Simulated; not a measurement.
### Slab bands of Au(111)-(√3×√3)R30°-In surface alloy

The cell holds 15 atoms: 14 Au and 1 In. Its edges and angles: a = 4.997 Å, b = 4.997 Å, c = 28.022 Å, α = 90.0°, β = 90.0°, γ = 60.0°. Vacuum lies along c.

* method: plane-wave DFT, LDA, built-in PAW (and 2 further levels or steps)
* program: unnamed code
* settings of one run: cutoff 420 eV, 12×12×1 k-mesh, Fermi-Dirac occupations, smearing width 0.05 eV, surface Au(111)-(√3×√3)R30°-In surface alloy, PAW set soft 2
* cost: 5 runs, 1.7 h in all on 4 threads of Arm Neoverse V2, shared host (the runs of this entry)
* notes: The program’s warnings: xc potential rough in thin density. The in-plane lattice is held at a typed value, so part of the relaxation answers the strain against the functional’s own lattice constant. Image-potential states are missing at this level, since the potential falls off too fast in the vacuum.
* work function, upper face: 4.95 eV
* work function, lower face: 5.57 eV
* largest split over 2k that stays linear in k: 0.643 eV Å

No level at the symmetry points, from 3 eV under the Fermi level to 2.0 eV over it, passes the bound for weight on the outer layers. The strongest linear splitting near the zone centre, 0.64 eV·Å, belongs to the levels at -1.65 eV.

[Hosts, paths, dates, database ids (printed as entryN), source tags and the programs' standing remarks are cut or masked in the printed files.]

[Maps of the electrostatic potential energy from the program leave out the sawtooth potential of an applied field or a dipole correction, so their vacuum need not be flat; planar profiles and work functions include it.]
